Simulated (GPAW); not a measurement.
Records of electronic-structure calculations.

## Cl/Ni(100) in an electric field

The cell holds 5 atoms: 4 Ni and 1 Cl. Cell: a = 2.489 Å, b = 2.489 Å, c = 21.653 Å, α = 90.0°, β = 90.0°, γ = 90.0°. Vacuum lies along c.

| Quantity | Value |
| --- | --- |
| method | GPAW, PAW setups; slab in vacuum (and 2 further levels or steps) |
| program | GPAW 26.7.0 |
| settings of one run | mode pw, cutoff 400 eV, PBE, k mesh (13, 13), fermi-dirac smearing, smearing width 0.1 eV, nbands 160, dipole on, probe 4.8 Å, collinear spin, starting moments 0.7 0.7 0.7 0.7 0 μB |
| cost | 9 runs, 5.7 h in all on 1 thread of Arm Neoverse V1, shared host (the runs of this entry) |
| notes | One magnetic start was tried; another order may lie lower. The in-plane lattice was kept as typed, which isn’t the functional’s own and leaves some strain; spin-orbit coupling and temperature are left out. |
| work function, upper and lower face | 4.623 and 4.945 eV |
| dipole along the normal | 0.0110 e Å |
| induced dipole per field | 0.346 e Å per V/Å |
| out-of-plane polarisability per area, α/(ε0 A) | 10.1 Å |

The field induces 0.346 e Å per V/Å, a polarisable thickness α/(ε0 A) of 10.1 Å beside 7.54 Å between the outermost nuclei. A perfect conductor would give the distance between its two image planes; a dielectric of thickness t gives t(1 - 1/ε). The two faces differ by 0.32 eV, the step that the slab's dipole makes (e p/(ε0 A) gives 0.32 eV), so the dipole layer is needed.

[Hosts, paths, dates, database ids (printed as entryN), source tags and the programs' standing remarks are cut or masked in the printed files.]
